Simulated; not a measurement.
# How settings change the result for twisted h-AlN/h-SiC alternating trilayer, 46.83° (114 atoms), part 2 of 3

Aim: see how far forces, energy and gap of twisted h-AlN/h-SiC alternating trilayer, 46.83° (114 atoms) move when the settings change, and what each change costs. A setting counts as converged where the r.m.s. difference of forces stays under 1 % of the r.m.s. force.

Kohn-Sham DFT, PBE+D3(BJ), PAW (set soft_2), plane waves.

The cell: 38 Al, 38 N, 19 Si and 19 C. Only the Γ point is sampled in the main run, in a cell whose shortest periodic width is 12 Å.

So far. Step 3 (RPW86 exchange with PBE correlation+rVV10): Forces differ from the reference by 71 meV/Å r.m.s., 21 % of their size; the gap by +0.012 eV. It took 86 s and 11 cycles; the reference's time can't be set against it, since the two runs asked for unlike analyses. Step 4 (Accuracy high): Forces differ from the reference by 0.001 meV/Å r.m.s., 3.0e-4 % of their size. The change had no effect here: energy, forces and cycles are those of the reference.

### Step 5. K-mesh 2×2×1

Large cells are often run on few k-points; this run checks whether the reference had enough.

File input.yaml:

```yaml
crystal:
  lattice:
    - [13.578, 0.0, 0.0]
    - [-6.789, 11.75889, 0.0]
    - [0.0, 0.0, 20.35]
  atoms:
    [... the 114 atom lines of step 2 ...]
kpoints:
  mp_grid: { grid: [2, 2, 1] }
hamiltonian:
  xc: pbe
  dispersion: d3bj
scf:
  occupations: { method: gaussian, width: 0.05 }
output:
  forces: true
  populations: intrinsic
  dos:
    method: { smearing: { sigma: 0.1 } }
    de: 0.1
    projected:
      site_lists:
        Al: [Al]
        C: [C]
        "N": ["N"]
        Si: [Si]
        layer_1: [0, 1, 2, 3, 4, 5, 6, 7, 8, 9, 10, 11, 12, 13, 14, 15, 16, 17, 18, 19, 20, 21, 22, 23, 24, 25, 26, 27, 28, 29, 30, 31, 32, 33, 34, 35, 36, 37]
        layer_2: [38, 39, 40, 41, 42, 43, 44, 45, 46, 47, 48, 49, 50, 51, 52, 53, 54, 55, 56, 57, 58, 59, 60, 61, 62, 63, 64, 65, 66, 67, 68, 69, 70, 71, 72, 73, 74, 75]
        layer_3: [76, 77, 78, 79, 80, 81, 82, 83, 84, 85, 86, 87, 88, 89, 90, 91, 92, 93, 94, 95, 96, 97, 98, 99, 100, 101, 102, 103, 104, 105, 106, 107, 108, 109, 110, 111, 112, 113]
  eigenvalues: true
```

Launch:

```sh
$ dft run input.yaml --threads 4 --pin off --max-ram 8192MiB --backend cpu --events-out ev --progress --plain --runs-dir out
```

Numbers of over 12 decimals in the logs are rounded to 6 here.

The program printed:

```text
[...]
Crystal: 114 atoms, lattice volume = 3249.126 Å³
Basis set: ecut = 420 eV, 63501 PW (Γ), exchange–correlation on 192×192×288 points (8 copies of the dense FFT grid, shifted against one another)
Bands: 342, of which v1, the nominal top of the filled ones, is band 228 counted from 1 (227 counted from 0)
Symmetry: 1 space group operations
[...]
k-points: 4
[...]
SCF iter   1: F=—  HF=-51937.806547 eV  |F-HF|=—  |Δ(HF+E_count)|=         —  Δρ=2.21e-3  dr2=4.72e-1  ethr=1.77e-3  ⟨swp⟩=8.8  Hψ=7847  notcnv=0  defer=303
[...]
SCF iter   8: F=—  HF=-51937.775937 eV  |F-HF|=—  |Δ(HF+E_count)|=   1.69e-6  Δρ=2.69e-6  dr2=2.85e-7  ethr=5.49e-10  ⟨swp⟩=2.0  Hψ=1811  notcnv=0  defer=422
SCF iter   9: F=-51937.775937 eV  HF=-51937.775937 eV  |F-HF|=1.44e-9  |Δ(HF+E_count)|=   1.24e-7  Δρ=9.77e-7  dr2=3.40e-8  ethr=2.19e-11  ⟨swp⟩=24.8  Hψ=11546  notcnv=0
SCF 1 converged in 9 iterations: F = -51937.775937 eV  dr2 = 3.40e-8
[...]
SCF converged after 9 iterations
the last check of whether an eigenvalue changes by more than its tolerance under the output density was not made (no_room)
Free energy (F): -51937.775937 eV
[...]
Internal energy: -51937.775937 eV  (E = F + TS)
E sigma→0 (E₀):  -51937.775937 eV
Fermi energy:    0.824348 eV
[...]
Σ components = -51937.775937   (vs F -51937.775937, Δ=0.00e0)
--- Forces (eV/Å), atoms counted from 1 ---
  atom   1  Al     0.19950649    -0.08683752     0.08955880
  atom   2  N     -0.22507921    -0.65076512    -0.24135783
  atom   3  Al     0.19495383     0.23833280     0.17890362
  atom   4  N      0.04916879    -0.50019958    -0.16599319
[...]
atom 114  N     -0.10006644     0.21974233     0.18486521
  max |Σ_I F_I| component: 6.33e-6 eV/Å
--- Band table (eV) ---
[...]
--- intrinsic populations: 114 sites ---
  site symbol       q [e]
     0     Al      1.8704
     1      N      6.1377
     2     Al      1.8573
[...]
113      N      6.1507
  spilling = -0.000000 (of n_electrons = 456.000000)
```

Run time: 5 min. Hardware: 4 threads of AMD EPYC 7R43, shared host; peak memory 7.3 GiB.

The program notes that it cut back its work space to fit the memory limit.

Forces differ from the reference by 9.5 meV/Å r.m.s., 2.8 % of their size, over a tolerance of 1 %; the energy by +0.73 meV/atom and the gap by -0.61 eV. It took 5 min and 9 cycles; the reference's time can't be set against it, since the two runs asked for unlike analyses. This is the tighter run, so the reference isn't converged in this setting (nor is this run shown to be).

### Step 6. Cutoff 200 eV

A lower cutoff means fewer plane waves; the question is what that does to the forces. It goes from 420 to 200 eV.

input.yaml: that of step 5 with these lines changed.

```diff
@@ -8,3 +8,3 @@
 kpoints:
-  mp_grid: { grid: [2, 2, 1] }
+  mp_grid: { grid: [1, 1, 1] }
 hamiltonian:
@@ -16,5 +16,5 @@
   forces: true
-  populations: intrinsic
+  populations: true
   dos:
-    method: { smearing: { sigma: 0.1 } }
+    method: { smearing: { sigma: 0.08 } }
     de: 0.1
@@ -30 +30,3 @@
   eigenvalues: true
+basis:
+  ecutwfc: "200 eV"
```

The program printed:

```text
Warning: basis.ecutwfc = 200 eV is below the records' recommended 420 eV, and the density's cutoff is lower with it unless basis.ecutrho_ratio is high enough to keep the records' density cutoff: compare with a run at a higher cutoff
[...]
Crystal: 114 atoms, lattice volume = 3249.126 Å³
Basis set: ecut = 200 eV, 20879 PW (Γ), exchange–correlation on 128×128×192 points (8 copies of the dense FFT grid, shifted against one another)
Bands: 342, of which v1, the nominal top of the filled ones, is band 228 counted from 1 (227 counted from 0)
Symmetry: 1 space group operations
[...]
k-points: 1
[...]
SCF iter   1: F=—  HF=-51767.681270 eV  |F-HF|=—  |Δ(HF+E_count)|=         —  Δρ=3.94e-2  dr2=2.78e1  ethr=1.77e-3  ⟨swp⟩=12.0  Hψ=2519  notcnv=0  defer=45
[...]
SCF iter  11: F=-51761.031272 eV  HF=-51761.031272 eV  |F-HF|=5.48e-9  |Δ(HF+E_count)|=   8.66e-8  Δρ=6.90e-7  dr2=1.88e-8  ethr=2.19e-11  ⟨swp⟩=14.0  Hψ=2445  notcnv=0
SCF 1 converged in 11 iterations: F = -51761.031272 eV  dr2 = 1.88e-8
[...]
SCF converged after 11 iterations
Free energy (F): -51761.031272 eV
[...]
Internal energy: -51761.031272 eV  (E = F + TS)
E sigma→0 (E₀):  -51761.031272 eV
Fermi energy:    0.958846 eV
[...]
--- Forces (eV/Å), atoms counted from 1 ---
  atom   1  Al     0.18169419    -0.10672928     0.04156500
  atom   2  N     -0.18816144    -0.61173478    -0.29179127
  atom   3  Al     0.16808283     0.19557714     0.14609669
  atom   4  N      0.05549312    -0.43317499    -0.16315544
  atom   5  Al     0.00731514     0.45072445     0.31501313
  atom   6  N     -0.62761867    -0.41941366    -0.18312126
  atom   7  Al    -0.19785539    -0.27195716     0.05064315
  atom   8  N     -0.06801431    -0.62584346    -0.11695989
  atom   9  Al     0.01581943     0.30172248    -0.11141379
  atom  10  N      0.29874919     0.39141266    -0.29439466
  atom  11  Al     0.39631731     0.31611020    -0.13958110
  atom  12  N      0.27512433    -0.23019448    -0.23794118
  atom  13  Al     0.32009161    -0.16557307    -0.01695226
  atom  14  N     -0.20236471     0.18965185    -0.14539094
[...]
atom 113  Al     0.70082715     0.14238367     0.03230928
  atom 114  N     -0.08146322     0.15604878     0.17332714
  max |Σ_I F_I| component: 2.79e-4 eV/Å
--- Band table (eV) ---
[...]
--- Löwdin populations: 114 sites ---
  site symbol       q [e]
     0     Al      1.8263
     1      N      6.1095
     2     Al      1.8132
[...]
113      N      6.1222
  spilling = 0.009632 (of n_electrons = 456.000000)
```

The job ended after 22 s (4 threads; peak memory 1.4 GiB; 79 s of CPU time).

The program notes that the cutoff lies under the one recommended for these potentials.

Forces differ from the reference by 43 meV/Å r.m.s., 12 % of their size, far over a tolerance of 1 %; the energy by +1551 meV/atom and the gap by -0.053 eV. The setting is coarser than the default on purpose.

### Step 7. Functional PBEsol+D3(BJ)

PBEsol restores the gradient expansion of exchange for slowly varying densities and usually gives shorter bonds in solids than PBE. Besides, the parameters of the dispersion term change with the functional.

This step: Kohn-Sham DFT, PBEsol+D3(BJ), PAW (set soft_2), plane waves.

input.yaml: that of step 6 with these lines changed.

```diff
@@ -10,3 +10,3 @@
 hamiltonian:
-  xc: pbe
+  xc: pbesol
   dispersion: d3bj
@@ -18,3 +18,3 @@
   dos:
-    method: { smearing: { sigma: 0.08 } }
+    method: { smearing: { sigma: 0.1 } }
     de: 0.1
@@ -30,3 +30 @@
   eigenvalues: true
-basis:
-  ecutwfc: "200 eV"
```

The program printed:

```text
[...]
Crystal: 114 atoms, lattice volume = 3249.126 Å³
Basis set: ecut = 420 eV, 63501 PW (Γ), exchange–correlation on 192×192×288 points (8 copies of the dense FFT grid, shifted against one another)
Bands: 342, of which v1, the nominal top of the filled ones, is band 228 counted from 1 (227 counted from 0)
Symmetry: 1 space group operations
[...]
k-points: 1
[...]
SCF iter   1: F=—  HF=-50880.856449 eV  |F-HF|=—  |Δ(HF+E_count)|=         —  Δρ=5.49e-3  dr2=1.42e0  ethr=1.77e-3  ⟨swp⟩=9.0  Hψ=1942  notcnv=0  defer=73
[...]
SCF iter   8: F=—  HF=-50880.562843 eV  |F-HF|=—  |Δ(HF+E_count)|=   3.43e-7  Δρ=2.34e-6  dr2=2.31e-7  ethr=1.67e-9  ⟨swp⟩=2.0  Hψ=436  notcnv=0  defer=107
SCF iter   9: F=-50880.562843 eV  HF=-50880.562843 eV  |F-HF|=1.24e-8  |Δ(HF+E_count)|=   2.52e-7  Δρ=1.18e-6  dr2=6.04e-8  ethr=2.19e-11  ⟨swp⟩=25.0  Hψ=2827  notcnv=0
SCF 1 converged in 9 iterations: F = -50880.562843 eV  dr2 = 6.04e-8
[...]
SCF converged after 9 iterations
Free energy (F): -50880.562843 eV
[...]
Internal energy: -50880.562843 eV  (E = F + TS)
E sigma→0 (E₀):  -50880.562843 eV
Fermi energy:    0.866631 eV
[...]
Σ components = -50880.562843   (vs F -50880.562843, Δ=0.00e0)
--- Forces (eV/Å), atoms counted from 1 ---
  atom   1  Al     0.19663040    -0.08533231     0.12643081
  atom   2  N     -0.22339687    -0.64724662    -0.22780886
  atom   3  Al     0.19376063     0.23887551     0.21619812
  atom   4  N      0.04203207    -0.49941405    -0.15282532
[...]
atom 114  N     -0.09497361     0.21547423     0.17513132
  max |Σ_I F_I| component: 3.26e-6 eV/Å
--- Band table (eV) ---
[...]
--- Löwdin populations: 114 sites ---
  site symbol       q [e]
     0     Al      1.8772
     1      N      6.0516
     2     Al      1.8642
[...]
113      N      6.0639
  spilling = 0.010395 (of n_electrons = 456.000000)
```

Elapsed: 59 s, on 4 threads; peak memory 3.6 GiB.

Forces differ from the reference by 19 meV/Å r.m.s., 5.6 % of their size; the gap by -0.031 eV. It took 59 s and 9 cycles; the reference's time can't be set against it, since the two runs asked for unlike analyses.

### Step 8. Isolated slab (cell lengthened by the program)

Periodic images along the normal couple through the vacuum; this run cuts them off.

This step: Kohn-Sham DFT, PBE+D3(BJ), PAW (set soft_2), plane waves.

input.yaml: that of step 7 with these lines changed.

```diff
@@ -7,2 +7,3 @@
     [... the 114 atom lines of step 2 ...]
+  periodic: [true, true, false]
 kpoints:
@@ -10,3 +11,3 @@
 hamiltonian:
-  xc: pbesol
+  xc: pbe
   dispersion: d3bj
@@ -18,3 +19,3 @@
   dos:
-    method: { smearing: { sigma: 0.1 } }
+    method: { smearing: { sigma: 0.15 } }
     de: 0.1
@@ -30 +31,4 @@
   eigenvalues: true
+  write_density: true
+  write_potential: true
+  volumetric_format: npy
```

The program printed:

```text
Warning: crystal.periodic: the lattice vector that does not repeat stood 0.000° off the slab's normal, 20.350 Å along it as the deck builds it. The run solves the slab on a vector along the normal, 36.583 Å long, with every atom where it was (on the deck's vector they left 13.96 Å outside them, and the widest stretch free of ions among them is 3.14 Å). [...]
crystal.periodic: the lattice vector that does not repeat stood 0.000° off the slab's normal, 20.350 Å along it as the deck builds it. The run solves the slab on a vector along the normal, 36.583 Å long, with every atom where it was (on the deck's vector they left 13.96 Å outside them, [...]
[...]
Crystal: 114 atoms, lattice volume = 5840.867 Å³
Basis set: ecut = 420 eV, 114255 PW (Γ), exchange–correlation on 192×192×500 points (8 copies of the dense FFT grid, shifted against one another)
Bands: 342, of which v1, the nominal top of the filled ones, is band 228 counted from 1 (227 counted from 0)
Symmetry: 1 space group operations
[...]
k-points: 1
[...]
SCF iter   1: F=—  HF=-51937.871043 eV  |F-HF|=—  |Δ(HF+E_count)|=         —  Δρ=1.81e-3  dr2=5.76e-1  ethr=1.77e-3  ⟨swp⟩=11.0  Hψ=2377  notcnv=0  defer=75
[...]
SCF iter   9: F=—  HF=-51937.813321 eV  |F-HF|=—  |Δ(HF+E_count)|=   2.75e-7  Δρ=1.14e-6  dr2=1.08e-7  ethr=2.17e-10  ⟨swp⟩=2.0  Hψ=463  notcnv=0  defer=107
SCF iter  10: F=-51937.813321 eV  HF=-51937.813321 eV  |F-HF|=5.97e-10  |Δ(HF+E_count)|=   5.61e-8  Δρ=4.68e-7  dr2=1.46e-8  ethr=2.19e-11  ⟨swp⟩=41.0  Hψ=5738  notcnv=0
SCF 1 converged in 10 iterations: F = -51937.813321 eV  dr2 = 1.46e-8
[...]
SCF converged after 10 iterations
Free energy (F): -51937.813321 eV
[...]
Internal energy: -51937.813321 eV  (E = F + TS)
E sigma→0 (E₀):  -51937.813321 eV
Fermi energy:    -3.861451 eV
[...]
Σ components = -51937.813321   (vs F -51937.813321, Δ=0.00e0)
--- Forces (eV/Å), atoms counted from 1 ---
  atom   1  Al     0.19976139    -0.08499491     0.07308701
  atom   2  N     -0.22659187    -0.65326897    -0.23727183
  atom   3  Al     0.19614887     0.24336691     0.15859293
  atom   4  N      0.04369473    -0.50143768    -0.16256329
[...]
atom 114  N     -0.09735387     0.21645472     0.18435127
  max |Σ_I F_I| component: 3.66e-5 eV/Å
--- Band table (eV) ---
[...]
° read free of the cell's end (the report's vacuum.weakly_bound_levels)
  °? not known for the slab's own: over its row's bound_up_to_ev there, or no deeper under its free states than its continued_xc_part_ev in size
--- Löwdin populations: 114 sites ---
  site symbol       q [e]
     0     Al      1.8573
     1      N      6.0720
     2     Al      1.8439
[...]
113      N      6.0844
  spilling = 0.010254 (of n_electrons = 456.000000)
```

It took 2 min on 4 threads; peak memory 6.1 GiB; 7.2 min of CPU time.

The program notes that it set the height of the cell itself.

Forces differ from the reference by 0.56 meV/Å r.m.s., 0.16 % of their size; the energy by +0.41 meV/atom. It took 2 min and 10 cycles; the reference's time can't be set against it, since the two runs asked for unlike analyses.

Numbers from this run:

* free energy: -51937.8133 eV
* free energy per atom: -455.5949 eV/atom
* SCF cycles: 10
* r.m.s. force component: 0.3421 eV/Å
* longest force: 1.334 eV/Å
* Fermi energy: -3.861 eV
* gap (highest filled to lowest empty level): 1.972 eV
* potential 4.5 Å over the upper face: 3.843 eV
* potential 4.5 Å under the lower face: 3.88 eV
* spilling of the projection: 0.01025

Length of the force by element:

```csv
element,coordination,atoms,mean length of the force (eV/Å),spread,least,most
Al,all,38,0.516,0.245,0.0854,1.33
C,all,19,0.590,0.281,0.143,1.23
N,all,38,0.557,0.212,0.258,1.17
Si,all,19,0.527,0.197,0.188,0.861
```

Löwdin charges by element (they lack the spilled electrons, 0.041 e an atom on average):

```csv
element,coordination,atoms,mean charge (e),spread,least,most
Al,all,38,1.14,0.0068,1.13,1.16
C,all,19,-0.955,0.0218,-0.999,-0.927
N,all,38,-1.08,0.0059,-1.09,-1.07
Si,all,19,1.08,0.0172,1.05,1.11
```

By region:

```csv
region,atoms,mean length of the force (eV/Å)
layer 1,38,0.582
layer 2,38,0.558
layer 3,38,0.491
```

States in the cell by windows of 1 eV, zero at the Fermi level; the larger projections on atomic orbitals stand beside the total:

```csv
from (eV),to (eV),total,N p,layer 2,layer 3,layer 1,Al p,C p
-14,-13,37.2,0.1,4.5,16.1,16.4,8.5,0.2
-13,-12,18.7,0.0,18.1,0.2,0.2,0.1,1.0
-12,-11,5.3,0.0,5.2,0.0,0.0,0.0,0.2
-11,-9,0.0,0.0,0.0,0.0,0.0,0.0,0.0
-9,-8,23.9,0.1,23.5,0.2,0.2,0.1,11.8
-8,-7,0.1,0.0,0.1,0.0,0.0,0.0,0.0
-7,-6,20.5,10.2,5.5,7.6,7.3,1.5,3.1
-6,-5,63.1,24.2,26.0,18.2,18.5,5.3,14.5
-5,-4,56.0,31.3,13.8,21.2,20.6,5.5,9.0
-4,-3,55.4,26.2,19.7,17.6,17.5,8.0,13.3
-3,-2,84.6,59.4,14.2,34.4,34.7,9.0,10.5
-2,-1,36.4,24.6,9.0,13.1,13.3,1.7,7.6
-1,0,1.8,1.0,0.7,0.5,0.6,0.0,0.6
0,1,1.2,0.1,0.9,0.1,0.1,0.2,0.2
1,2,20.7,1.0,14.7,2.2,2.3,1.9,3.5
2,3,29.9,1.8,13.9,5.5,5.3,3.9,2.3
3,4,35.3,3.8,6.1,10.9,10.5,14.0,2.4
4,5,78.5,6.0,16.8,22.6,22.4,29.7,6.0
```

Between -16 and -14 eV lie 53 more states.

The levels nearest the highest filled one (over half full), pooled over k-points and spins:

```csv
level less the highest filled one (eV),occupation
-0.255,2
-0.225,2
-0.188,2
-0.169,2
-0.135,2
0,2
1.97,0
2.18,0
2.20,0
2.21,0
2.22,0
2.37,0
```

Planar average of the electrostatic potential energy along the normal, with the Fermi level as zero, after a running mean with a triangular window 4 Å wide at its base:

```csv
height (Å),potential energy (eV)
0.0,3.88
1.0,3.88
2.0,3.88
3.1,3.87
4.1,3.75
5.3,1.61
6.3,-3.01
7.3,-4.49
8.3,-2.67
9.4,-5.86
10.4,-8.22
11.4,-3.75
12.4,-2.97
13.5,-4.71
14.6,-0.38
15.7,3.17
16.7,3.80
17.7,3.84
18.7,3.84
19.8,3.84
20.8,3.84
21.8,3.84
23.0,3.84
24.0,3.84
25.0,3.84
26.0,3.84
27.1,3.85
28.1,3.86
29.1,3.87
30.1,3.88
31.2,3.88
32.3,3.88
33.4,3.88
34.4,3.88
35.4,3.88
36.4,3.88
```

### Step 9. Functional LDA (no dispersion)

LDA has no gradient correction and tends to overbind. Besides, the dispersion term is dropped.

This step: Kohn-Sham DFT, LDA, PAW (set soft_2), plane waves.

input.yaml: that of step 8 with these lines changed.

```diff
@@ -7,3 +7,2 @@
     [... the 114 atom lines of step 2 ...]
-  periodic: [true, true, false]
 kpoints:
@@ -11,4 +10,3 @@
 hamiltonian:
-  xc: pbe
-  dispersion: d3bj
+  xc: lda
 scf:
@@ -19,3 +17,3 @@
   dos:
-    method: { smearing: { sigma: 0.15 } }
+    method: { smearing: { sigma: 0.08 } }
     de: 0.1
@@ -31,4 +29 @@
   eigenvalues: true
-  write_density: true
-  write_potential: true
-  volumetric_format: npy
```

The program printed:

```text
[...]
Crystal: 114 atoms, lattice volume = 3249.126 Å³
Basis set: ecut = 420 eV, 63501 PW (Γ)
Bands: 342, of which v1, the nominal top of the filled ones, is band 228 counted from 1 (227 counted from 0)
Symmetry: 1 space group operations
[...]
k-points: 1
[...]
SCF iter   1: F=—  HF=-49935.814277 eV  |F-HF|=—  |Δ(HF+E_count)|=         —  Δρ=5.17e-3  dr2=1.36e0  ethr=1.77e-3  ⟨swp⟩=9.0  Hψ=1979  notcnv=0  defer=69
[...]
SCF iter   9: F=—  HF=-49935.473593 eV  |F-HF|=—  |Δ(HF+E_count)|=   2.45e-7  Δρ=1.80e-6  dr2=1.57e-7  ethr=2.19e-11  ⟨swp⟩=29.0  Hψ=2686  notcnv=0
SCF iter  10: F=-49935.473593 eV  HF=-49935.473593 eV  |F-HF|=1.29e-8  |Δ(HF+E_count)|=   1.01e-8  Δρ=7.50e-7  dr2=2.29e-8  ethr=2.19e-11  ⟨swp⟩=4.0  Hψ=992  notcnv=0
SCF 1 converged in 10 iterations: F = -49935.473593 eV  dr2 = 2.29e-8
[...]
SCF converged after 10 iterations
Free energy (F): -49935.473593 eV
[...]
Internal energy: -49935.473593 eV  (E = F + TS)
E sigma→0 (E₀):  -49935.473593 eV
Fermi energy:    0.672001 eV
[...]
Σ components = -49935.473593   (vs F -49935.473593, Δ=0.00e0)
--- Forces (eV/Å), atoms counted from 1 ---
  atom   1  Al     0.19540301    -0.08657947     0.05138311
  atom   2  N     -0.21769231    -0.63901900    -0.19767163
  atom   3  Al     0.19211771     0.23054707     0.13413557
  atom   4  N      0.04036525    -0.49030420    -0.11251406
[...]
atom 114  N     -0.09453038     0.20581779     0.14577108
  max |Σ_I F_I| component: 2.97e-4 eV/Å
--- Band table (eV) ---
[...]
--- Löwdin populations: 114 sites ---
  site symbol       q [e]
     0     Al      1.8883
     1      N      6.0421
     2     Al      1.8756
[...]
113      N      6.0543
  spilling = 0.010272 (of n_electrons = 456.000000)
```

The job ended after 46 s (4 threads; peak memory 3.3 GiB).

Keys that differ from the reference: hamiltonian.dispersion removed and hamiltonian.xc = "lda".

Forces differ from the reference by 19 meV/Å r.m.s., 5.5 % of their size; the gap by -0.030 eV.

(Part 2 of 3 ends here.)

[Logs are printed without paths, hosts, clocks, repeated set-up lines and the standing remarks that a program may print on its own settings, such as how far it seeks lower states.]

[Hosts, paths, dates, database ids (printed as entryN), source tags and the programs' standing remarks are cut or masked in the printed files.]
